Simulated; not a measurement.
# SrBe2In2 (built on the sites of a database entry of SrMg2Bi2): cost and accuracy of phonon frequencies

Aim: how much do the phonons of SrBe2In2 (built on the sites of a database entry of SrMg2Bi2) hang on the functional and the potentials, and what does each cost?

Program: an electronic-structure code. Level of theory: DFT PBEsol, scalar-relativistic, plane waves, PAW, in the first sound run; inputs show where later runs differ. Results are calculated unless marked as measured.

Most raw output is cut from this account.

The structure was built from a prototype and need not be the compound's stable phase.

## Step 1: Set-up

The structure is trigonal, space group P-3m1 (No. 164). The conventional cell has a = 4.496 Å, b = 4.496 Å, c = 7.431 Å, α = 90.00°, β = 90.00°, γ = 120.00°. Nearest to Sr lie 6 In at 3.21 Å. Nearest to Be lie 4 In at 2.75 to 2.76 Å. Nearest to In lie 4 Be at 2.75 to 2.76 Å and 3 Sr at 3.21 Å. Farther neighbours are not listed.

## Step 2: Coarse relaxation

The start is far from rest, so a relaxation with loose tolerances brings it close first.

File input.yaml:

```yaml
crystal:
  lattice:
    - [4.49591, 0.0, 0.0]
    - [-2.24795, 3.89357, 0.0]
    - [0.0, 0.0, 7.43115]
  atoms:
    - { symbol: Sr, position: [0.0, 0.0, 0.0] }
    - { symbol: Be, position: [0.66666667, 0.33333333, 0.37504416] }
    - { symbol: Be, position: [0.33333333, 0.66666667, 0.62495584] }
    - { symbol: In, position: [0.66666667, 0.33333333, 0.74673486] }
    - { symbol: In, position: [0.33333333, 0.66666667, 0.25326514] }
kpoints:
  mp_grid: { grid: [6, 6, 4] }
hamiltonian:
  xc: pbesol
scf:
  occupations: { method: gaussian, width: 0.1 }
output:
  forces: true
  stress: true
  eigenvalues: true
relax:
  adjacent_minimum: "off"
  f_tol: 0.05
  max_steps: 80
  cell: { stress_tol: 0.5 }
```

Started as:

```sh
> dft run input.yaml --threads 4 --pin off --max-ram 14336MiB --backend cpu --events-out ev --progress --plain --runs-dir out
```

The job ended after 12 s (4 threads of Arm Neoverse V1, shared host; peak memory 0.48 GiB; 45 s of CPU time).

The steps of the relaxation:

```
step  energy less that of the first step (eV)  largest force component (eV/Å)  pressure (GPa)  volume (Å³)
   1                                   0.0000                          1.7258           -3.66       130.08
   2                                  -0.6259                          0.8819           -2.51       124.77
   3                                  -0.9731                          0.5562            0.28       117.13
   4                                  -1.1827                          0.4071            0.31       116.17
   5                                  -1.3370                          0.1685           -0.24       116.22
   6                                  -1.3497                          0.2120           -0.13       114.48
   7                                  -1.3680                          0.0135            0.01       114.89
  8*                                  -1.3665                          0.0137            0.00       114.89
```

Relaxation steps marked * repeat the geometry before them on a plane-wave basis chosen anew for their cell, so energy and pressure can jump there.

The run keeps the 12 symmetry operations that it works with, so distortions that break them were not tested.

```
conventional cell, symmetrised  before  after   change
                         a (Å)   4.496  4.276   -4.9 %
                         b (Å)   4.496  4.276   -4.9 %
                         c (Å)   7.431  7.256   -2.4 %
              volume (Å³/atom)   26.02  22.98  -11.7 %
```

The atoms that moved most (Å, as changes of fractional coordinates times the final cell):

```
atom     dx     dy      dz  length
 In4  0.000  0.000  -0.666   0.666
 In5  0.000  0.000   0.666   0.666
 Be2  0.000  0.000  -0.551   0.551
 Be3  0.000  0.000   0.551   0.551
```

The relaxed structure:

```xyz
5
Lattice="4.2758 0.0000 0.0000 -2.1379 3.7029 0.0000 0.0000 0.0000 7.2564" Properties=species:S:1:pos:R:3 pbc="T T T"
Sr    0.0000    0.0000    0.0000
Be    2.1379    1.2343    2.1703
Be    0.0000    2.4686    5.0861
In    2.1379    1.2343    4.7522
In    0.0000    2.4686    2.5041
```

This step gave:

- pressure: 0.004234 GPa
- volume per atom: 22.98 Å³
- gap on the k-mesh: 0 eV

In this step the volume went from 26.02 to 22.98 Å³/atom.

## Step 3: Bringing the structure to rest

The cell and atoms are relaxed, since residual forces and stress would shift the frequencies.

File input.yaml:

```yaml
crystal:
  lattice:
    - [4.2757740287, -2.7454e-06, 0.0]
    - [-2.1378846368, 3.7029303024, 0.0]
    - [0.0, 0.0, 7.2563807795]
  atoms:
    - { symbol: Sr, position: [0.0, 0.0, 0.0] }
    - { symbol: Be, position: [0.6666666667, 0.3333333333, 0.2990878669] }
    - { symbol: Be, position: [0.3333333333, 0.6666666667, 0.7009121331] }
    - { symbol: In, position: [0.6666666667, 0.3333333333, 0.6549051545] }
    - { symbol: In, position: [0.3333333333, 0.6666666667, 0.3450948455] }
kpoints:
  mp_grid: { grid: [9, 9, 6] }
hamiltonian:
  xc: pbesol
scf:
  occupations: { method: gaussian, width: 0.1 }
output:
  forces: true
  stress: true
  eigenvalues: true
  write_density: true
  write_potential: true
  elf: true
  volumetric_format: npy
relax:
  adjacent_minimum: "off"
  f_tol: 0.005
  max_steps: 80
  cell: { stress_tol: 0.05 }
```

It took 19 s on 4 threads; peak memory 0.54 GiB.

The steps of the relaxation:

```
step  energy less that of the first step (eV)  largest force component (eV/Å)  pressure (GPa)  volume (Å³)
   1                                   0.0000                          0.2579           -0.04       114.89
   2                                   0.0031                          0.3755            0.52       114.37
   3                                  -0.0202                          0.0457            0.01       114.90
   4                                  -0.0210                          0.0050            0.03       114.86
   5                                  -0.0210                          0.0011            0.00       114.92
  6*                                  -0.0210                          0.0011            0.00       114.92
```

Relaxation steps marked * repeat the geometry before them on a plane-wave basis chosen anew for their cell, so energy and pressure can jump there. Relaxation step 2 was tried and not accepted.

The run keeps the 12 symmetry operations that it works with, so distortions that break them were not tested.

```
conventional cell, symmetrised  before  after  change
                         a (Å)   4.276  4.304  +0.7 %
                         b (Å)   4.276  4.304  +0.7 %
                         c (Å)   7.256  7.162  -1.3 %
              volume (Å³/atom)   22.98  22.98  +0.0 %
```

The atoms that moved most (Å, as changes of fractional coordinates times the final cell):

```
atom     dx     dy      dz  length
 In5  0.000  0.000   0.023   0.023
 In4  0.000  0.000  -0.023   0.023
 Be2  0.000  0.000   0.006   0.006
 Be3  0.000  0.000  -0.006   0.006
```

Final coordinates:

```xyz
5
Lattice="4.3044 0.0000 0.0000 -2.1522 3.7277 0.0000 0.0000 0.0000 7.1622" Properties=species:S:1:pos:R:3 pbc="T T T"
Sr    0.0000    0.0000    0.0000
Be    2.1522    1.2426    2.1481
Be    0.0000    2.4852    5.0141
In    2.1522    1.2426    4.6678
In    0.0000    2.4852    2.4944
```

Numbers from this step:

```
pressure : 0.002748 GPa
```

Electrostatic potential energy in the ac plane at fractional y = 0.333, with atoms of Be and In within 0.2 Å of it. With pseudopotentials it is smooth inside the atoms' cores, unlike the true potential.

Ten even steps from '_' (-35 eV) to '@' (10 eV), each cell a mean:
```
%%%%%%%%%%@@@@@@@@@@@@@@@@@@
@@%%%%%%@@@@@@@@@@@@@@@@@@@@
@@@@@@@@@@@@@@@@@@@@@@@@@@@@
@@@@@@@@@@@@@@@@@@@@@@@@@@@@
@@@@@@@@@@@@@@%%##**##%%@@@@
@@@@@@@@@@@@%%++--::::==##@@
@@@@@@@@@@@@##::______::**%%
@@@@@@@@@@%%**..________==%%
@@@@@@@@@@%%**::______..++%%
@@@@@@@@@@@@%%==..__..--##@@
@@@@@@@@@@@@@@##++==++##%%@@
@@@@@@@@@@@@@@@@%%%%%%%%@@@@
@@@@@@@@@@@@@@@@%%%%%%@@@@@@
@@@@@@@@@@@@@@%%##**##%%@@@@
@@@@%%%%@@@@@@##--..::**%%@@
@@@@%%@@@@@@%%++..____==%%@@
@@@@@@@@@@@@%%**::__..++%%@@
@@@@@@@@@@@@@@%%++--==##@@@@
@@@@@@@@@@@@@@@@%%%%%%@@@@@@
@@@@@@@@@@@@@@@@@@@@@@@@@@@@
@@@@%%@@@@@@@@@@@@@@@@@@@@@@
@@%%%%%%%%@@@@@@@@@@@@@@@@@@
%%%%%%%%%%@@@@@@@@@@@@@@@@@@
```
Columns run along a (4.3 Å; values clipped at the 3rd and 97th percentile), rows up along c (7.2 Å). Atoms in or near the plane, at fractional coordinates: Be at (0.67, 0.30), In at (0.67, 0.65).

Valence density in the ac plane at fractional y = 0.333, with atoms of Be and In within 0.2 Å of it. It is the smooth field of the valence electrons, not physical close to the nuclei.

Ten steps, logarithmic in the rise over the least value, from '_' (0 e/Å³) to '@' (11 e/Å³), each cell a mean:
```
__......____________________
____....____________________
____________________________
____________..............__
..______......::------::....
............::==++****==--..
..........::--++##%%%%**==::
..........::--**@@@@@@##==::
....____..::--**%%@@@@##==::
..______....::==**####++--..
__________....--======--::..
__________....::::::::::....
................::::::......
..................::::......
............................
..................__........
..................__........
............................
__________..................
________________........____
____________________________
__......____________________
__......____________________
```
Columns run along a (4.3 Å), rows up along c (7.2 Å). Atoms in or near the plane, at fractional coordinates: Be at (0.67, 0.30), In at (0.67, 0.65).

ELF in the ac plane at fractional y = 0.333, with atoms of Be and In within 0.2 Å of it. It is the smooth field of the valence electrons, not physical close to the nuclei.

Values, 23 rows by 14 columns, each cell a mean:
```
0.08 0.15 0.20 0.16 0.09 0.05 0.06 0.11 0.16 0.19 0.17 0.13 0.07 0.05
0.08 0.10 0.12 0.10 0.07 0.08 0.12 0.21 0.27 0.29 0.28 0.23 0.15 0.09
0.15 0.12 0.11 0.11 0.13 0.20 0.30 0.38 0.40 0.40 0.40 0.39 0.32 0.23
0.34 0.28 0.25 0.26 0.32 0.41 0.44 0.41 0.37 0.35 0.36 0.39 0.43 0.42
0.51 0.48 0.44 0.46 0.51 0.51 0.42 0.31 0.28 0.28 0.28 0.29 0.38 0.48
0.55 0.55 0.51 0.54 0.56 0.47 0.32 0.27 0.24 0.20 0.22 0.27 0.29 0.41
0.51 0.52 0.49 0.51 0.53 0.40 0.28 0.23 0.10 0.03 0.07 0.20 0.27 0.33
0.44 0.46 0.42 0.44 0.46 0.34 0.27 0.18 0.03 0.00 0.01 0.12 0.26 0.29
0.39 0.39 0.36 0.38 0.40 0.32 0.26 0.20 0.06 0.01 0.03 0.15 0.26 0.28
0.34 0.33 0.30 0.32 0.35 0.31 0.25 0.25 0.19 0.13 0.16 0.24 0.24 0.28
0.32 0.29 0.26 0.28 0.31 0.32 0.28 0.25 0.25 0.25 0.25 0.25 0.26 0.31
0.31 0.27 0.25 0.26 0.29 0.35 0.37 0.35 0.33 0.32 0.32 0.34 0.37 0.36
0.32 0.27 0.25 0.26 0.30 0.38 0.46 0.50 0.52 0.52 0.52 0.51 0.47 0.41
0.34 0.27 0.25 0.26 0.32 0.43 0.52 0.53 0.47 0.41 0.45 0.52 0.53 0.47
0.38 0.29 0.26 0.28 0.35 0.49 0.57 0.44 0.18 0.06 0.11 0.35 0.57 0.54
0.43 0.32 0.29 0.31 0.39 0.54 0.62 0.38 0.07 0.00 0.02 0.26 0.60 0.60
0.50 0.39 0.34 0.36 0.45 0.60 0.68 0.46 0.12 0.01 0.05 0.34 0.65 0.65
0.51 0.40 0.36 0.38 0.47 0.61 0.70 0.62 0.37 0.21 0.30 0.55 0.70 0.66
0.40 0.29 0.24 0.27 0.36 0.53 0.67 0.71 0.67 0.61 0.65 0.70 0.69 0.58
0.20 0.13 0.10 0.12 0.17 0.32 0.51 0.67 0.71 0.72 0.72 0.68 0.56 0.38
0.09 0.08 0.08 0.07 0.07 0.13 0.27 0.49 0.61 0.65 0.62 0.53 0.33 0.17
0.07 0.12 0.17 0.13 0.08 0.06 0.10 0.24 0.35 0.41 0.38 0.27 0.14 0.07
0.09 0.18 0.24 0.19 0.10 0.05 0.05 0.12 0.19 0.22 0.20 0.14 0.07 0.05
```
Columns run along a (4.3 Å), rows up along c (7.2 Å). Atoms in or near the plane, at fractional coordinates: Be at (0.67, 0.30), In at (0.67, 0.65).

In this step the volume went from 22.98 to 22.98 Å³/atom.

## Step 4: Tight relaxation

Phonons need a cell at rest on their own settings, so the relaxation is repeated with tight tolerances on forces and stress on the k mesh and occupations of the first response run.

File input.yaml:

```yaml
crystal:
  lattice:
    - [4.3044281648, -2.7638e-06, 0.0]
    - [-2.1522116889, 3.7277455214, 0.0]
    - [0.0, 0.0, 7.1622128233]
  atoms:
    - { symbol: Sr, position: [0.0, 0.0, 0.0] }
    - { symbol: Be, position: [0.6666666667, 0.3333333333, 0.2999192741] }
    - { symbol: Be, position: [0.3333333333, 0.6666666667, 0.7000807259] }
    - { symbol: In, position: [0.6666666667, 0.3333333333, 0.6517300651] }
    - { symbol: In, position: [0.3333333333, 0.6666666667, 0.3482699349] }
kpoints:
  mp_grid: { grid: [9, 9, 6] }
hamiltonian:
  xc: pbesol
scf:
  occupations: { method: methfessel_paxton, width: 0.2 }
output:
  forces: true
  stress: true
  eigenvalues: true
relax:
  adjacent_minimum: "off"
  f_tol: 0.001
  max_steps: 60
  cell: { stress_tol: 0.01 }
```

It took 12 s on 4 threads; peak memory 0.53 GiB; 46 s of CPU time.

Little changed from the start: no atom moved by 0.005 Å and no cell edge by 0.1 %.

This step gave:

```
pressure : 0.001189 GPa
```

The largest force component left is 0.25 meV/Å and the pressure is 0.001 GPa, within the tolerances set. The cell now holds 22.98 Å³/atom.

## Step 5: Phonons at this level, cutoff 420 eV, level PBEsol, PAW

Phonons at the base level, against which the other rungs are read.

File input.yaml:

```yaml
crystal:
  lattice:
    - [4.3041661436, -2.7636e-06, 0.0]
    - [-2.1520806784, 3.7275186043, 0.0]
    - [0.0, 0.0, 7.1625380799]
  atoms:
    - { symbol: Sr, position: [0.0, 0.0, 0.0] }
    - { symbol: Be, position: [0.6666666667, 0.3333333333, 0.2999289556] }
    - { symbol: Be, position: [0.3333333333, 0.6666666667, 0.7000710444] }
    - { symbol: In, position: [0.6666666667, 0.3333333333, 0.6515468571] }
    - { symbol: In, position: [0.3333333333, 0.6666666667, 0.3484531429] }
kpoints:
  mp_grid: { grid: [9, 9, 6] }
hamiltonian:
  xc: pbesol
scf:
  occupations: { method: methfessel_paxton, width: 0.2 }
output:
  eigenvalues: true
phonons:
  method: dfpt
```

Wall time 73 s (4 threads); peak memory 1.7 GiB.

This step gave:

- sum-rule residual before enforcement: 4.02e-5 eV/Å²
- point group: -3m
- highest optical mode at the zone centre (no LO-TO term): 383.6 cm⁻¹
- lowest optical zone-centre mode: 64.22 cm⁻¹

Patterns of degenerate modes are one choice out of their space. Modes at Γ, with each element's share of the kinetic energy:

```
mode  frequency (cm⁻¹)  symmetry  Sr %  Be %  In %
   1               0.0  acoustic    26     5    68
   2               0.0  acoustic    26     5    68
   3               0.0  acoustic    26     5    68
   4              64.2        Eg     0     6    94
   5              64.2        Eg     0     6    94
   6              95.2       A1g     0     4    96
   7              96.5        Eu    73     0    26
   8              96.5        Eu    73     0    26
   9             117.7       A2u    73     0    27
  10             331.1       A2u     1    95     4
  11             362.8        Eu     0    94     5
  12             362.8        Eu     0    94     5
  13             374.9        Eg     0    94     6
  14             374.9        Eg     0    94     6
  15             383.6       A1g     0    96     4
```

Displacements in mode 4 (64.2 cm⁻¹), the largest set to 1:
```
Sr1  0.00  0.00  0.00
Be2  0.11  0.92  0.00
Be3 -0.11 -0.92  0.00
In4 -0.12 -1.00  0.00
In5  0.12  1.00  0.00
```

Displacements in mode 15 (383.6 cm⁻¹), the largest set to 1:
```
Sr1  0.00  0.00  0.00
Be2  0.00  0.00  1.00
Be3  0.00  0.00 -1.00
In4  0.00  0.00 -0.06
In5  0.00  0.00  0.06
```

Acoustic zeros apart, the lowest mode solved is real, 64.2 cm⁻¹.

## Step 6: Relaxation at the next level, cutoff 420 eV, level LDA, PAW

LDA is the simplest rung. It overbinds, so a smaller cell is to be expected. The cell is relaxed at this level first, starting from the base cell; the level goes from PBEsol, PAW to LDA, PAW.

This step: DFT LDA, scalar-relativistic, plane waves, PAW.

input.yaml, as its differences from that of step 5:

```diff
@@ -14,3 +14,3 @@
 hamiltonian:
-  xc: pbesol
+  xc: lda
 scf:
@@ -18,4 +18,13 @@
 output:
+  forces: true
+  stress: true
   eigenvalues: true
-phonons:
-  method: dfpt
+  write_density: true
+  write_potential: true
+  elf: true
+  volumetric_format: npy
+relax:
+  adjacent_minimum: "off"
+  f_tol: 0.001
+  max_steps: 60
+  cell: { stress_tol: 0.01 }
```

It took 21 s on 4 threads; peak memory 0.51 GiB; 81 s of CPU time.

The steps of the relaxation:

```
step  energy less that of the first step (eV)  largest force component (eV/Å)  pressure (GPa)  volume (Å³)
   1                                   0.0000                          0.0952           -1.90       114.91
   2                                  -0.0223                          0.0926            0.84       108.78
   3                                  -0.0280                          0.0205           -0.06       110.61
   4                                  -0.0282                          0.0062           -0.01       110.54
   5                                  -0.0282                          0.0012            0.00       110.55
   6                                  -0.0282                          0.0001            0.00       110.55
  7*                                  -0.0278                          0.0001            0.00       110.55
```

Relaxation steps marked * repeat the geometry before them on a plane-wave basis chosen anew for their cell, so energy and pressure can jump there.

The run keeps the 12 symmetry operations that it works with, so distortions that break them were not tested.

```
conventional cell, symmetrised  before  after  change
                         a (Å)   4.304  4.250  -1.3 %
                         b (Å)   4.304  4.250  -1.3 %
                         c (Å)   7.163  7.066  -1.3 %
              volume (Å³/atom)   22.98  22.11  -3.8 %
```

The atoms that moved most (Å, as changes of fractional coordinates times the final cell):

```
atom     dx     dy      dz  length
 In5  0.000  0.000  -0.013   0.013
 In4  0.000  0.000   0.013   0.013
 Be3  0.000  0.000  -0.012   0.012
 Be2  0.000  0.000   0.012   0.012
```

Final coordinates:

```xyz
5
Lattice="4.2503 0.0000 0.0000 -2.1251 3.6809 0.0000 0.0000 0.0000 7.0661" Properties=species:S:1:pos:R:3 pbc="T T T"
Sr    0.0000    0.0000    0.0000
Be    2.1251    1.2270    2.1312
Be    0.0000    2.4539    4.9349
In    2.1251    1.2270    4.6168
In    0.0000    2.4539    2.4493
```

This step gave:

| Item | Value |
| --- | --- |
| pressure | -0.001490 GPa |
| volume per atom | 22.11 Å³ |

Valence density in the ac plane at fractional y = 0.333, with atoms of Be and In within 0.2 Å of it. It is the smooth field of the valence electrons, not physical close to the nuclei.

Ten steps, logarithmic in the rise over the least value, from '_' (0 e/Å³) to '@' (11 e/Å³), each cell a mean:
```
__......____________________
__......____________________
____________________________
____________......::........
....__........::------::::..
............::==******==--::
..........::--**%%%%%%**==::
..........::--##@@@@@@##==::
....__....::--**%%@@%%##==::
..______....::==**####++--::
..________....--======--::..
..________....::::::::::....
................::::::......
................::::::......
....::......................
....::........::..__........
..............::............
............................
__________..................
________________........____
____________________________
__......____________________
__......____________________
```
Columns run along a (4.3 Å), rows up along c (7.1 Å). Atoms in or near the plane, at fractional coordinates: Be at (0.67, 0.30), In at (0.67, 0.65).

Electrostatic potential energy in the ac plane at fractional y = 0.333, with atoms of Be and In within 0.2 Å of it. With pseudopotentials it is smooth inside the atoms' cores, unlike the true potential.

Ten even steps from '0' (-35 eV) to '9' (11 eV), each cell a mean:
```
88888999999999
98889999999999
99999999999999
99999999989999
99999998766899
99999985212479
99999972000158
99999861000048
99999862000158
99999984101379
99999997545789
99999999888899
99999999888999
99999998767899
99889997312689
99899985100489
99999986201589
99999998534799
99999999888999
99999999999999
99899999999999
98888999999999
88888999999999
```
Columns run along a (4.3 Å; values clipped at the 3rd and 97th percentile), rows up along c (7.1 Å). Atoms in or near the plane, at fractional coordinates: Be at (0.67, 0.30), In at (0.67, 0.65).

ELF in the ac plane at fractional y = 0.333, with atoms of Be and In within 0.2 Å of it. It is the smooth field of the valence electrons, not physical close to the nuclei.

Ten even steps from '0' (0.00) to '9' (0.71), each cell a mean:
```
12321001222100
11111112343321
21111245555543
43334565544555
76567754444456
77777643322345
77677543100234
66566432000134
55455432000233
44444433212333
43334433333334
43334454444454
43334567777765
43334577655776
54334675201477
54445785000388
65456896100499
75456898524799
53334799988997
21112469999975
11111136888742
11221013455310
12321001222100
```
Columns run along a (4.3 Å), rows up along c (7.1 Å). Atoms in or near the plane, at fractional coordinates: Be at (0.67, 0.30), In at (0.67, 0.65).

The volume is 22.11 Å³/atom, -3.8 % against the base level.

[end of part 1 of 2]

[Logs are printed without paths, hosts, clocks, repeated set-up lines and the standing remarks that a program may print on its own settings, such as how far it seeks lower states.]

[Hosts, paths, dates, database ids (printed as entryN), source tags and the programs' standing remarks are cut or masked in the printed files.]
